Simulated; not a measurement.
Computed results, one entry a study.

## Simulated STM of Zr2NO2 MXene, 2 layers, AB

The cell holds 10 atoms: 4 O, 4 Zr and 2 N. Its edges and angles: a = 3.247 Å, b = 3.247 Å, c = 29.422 Å, α = 90.0°, β = 90.0°, γ = 120.0°. Vacuum lies along c.

```yaml
method: plane-wave DFT, r2SCAN-D4, built-in PAW; Tersoff-Hamann images (and 1 further level or step)
program: unnamed code
settings_of_one_run: cutoff 500 eV, 24×24×1 k-mesh, Fermi-Dirac occupations, smearing width 0.05 eV, surface Zr2NO2 MXene, 2 layers, AB, biases (-1.2, -2, -2.8, 1.2, 2, 2.8) V, heights (3, 5) Å
cost: 4 runs, 9.3 min in all on 4 threads of Arm Neoverse V1, shared host (the runs of this entry)
notes: The program’s warnings: published levels not confirmed and xc potential rough in thin density. The first relaxation ran with spin and lost its moment, and the later runs have none; other magnetic states were not tried. Spin-orbit coupling is left out. The MXene’s terminations sit over the metal atoms of its far layer; the site over carbon or nitrogen, which some compounds prefer, was not run.
work_function: 4.59 eV
filled_states_sample_bias_minus_1p2_v_setpoint_the_mean_density_at_3_a: corrugation 0.21 Å, highest over O
filled_states_sample_bias_minus_1p2_v_setpoint_the_mean_density_at_5_a: corrugation 0.079 Å, highest over N
filled_states_sample_bias_minus_2_v_setpoint_the_mean_density_at_3_a: corrugation 0.21 Å, highest over O
filled_states_sample_bias_minus_2_v_setpoint_the_mean_density_at_5_a: corrugation 0.079 Å, highest over N
filled_states_sample_bias_minus_2p8_v_setpoint_the_mean_density_at_3_a: corrugation 0.21 Å, highest over O
filled_states_sample_bias_minus_2p8_v_setpoint_the_mean_density_at_5_a: corrugation 0.079 Å, highest over N
empty_states_sample_bias_plus_1p2_v_setpoint_the_mean_density_at_3_a: corrugation 0.19 Å, highest over O
empty_states_sample_bias_plus_1p2_v_setpoint_the_mean_density_at_5_a: corrugation 0.017 Å, highest over O
empty_states_sample_bias_plus_2_v_setpoint_the_mean_density_at_3_a: corrugation 0.34 Å, highest over Zr
empty_states_sample_bias_plus_2_v_setpoint_the_mean_density_at_5_a: corrugation 0.057 Å, highest over Zr
empty_states_sample_bias_plus_2p8_v_setpoint_the_mean_density_at_3_a: corrugation 0.32 Å, highest over Zr
empty_states_sample_bias_plus_2p8_v_setpoint_the_mean_density_at_5_a: corrugation 0.12 Å, highest over Zr
```

The bright spots lie over O or, by bias and height, over N in the filled states and over O or, by bias and height, over Zr in the empty states, with corrugations from 0.017 to 0.34 Å. Between 3 and 5 Å the density falls as exp(−2κz) with κ from 1.10 to 1.36 Å⁻¹, so the current drops by a factor of 9.0 to 15 per ångström.

[Logs are printed without paths, hosts, clocks, repeated set-up lines and the standing remarks that a program may print on its own settings, such as how far it seeks lower states.]

[Hosts, paths, dates, database ids (printed as entryN), source tags and the programs' standing remarks are cut or masked in the printed files.]
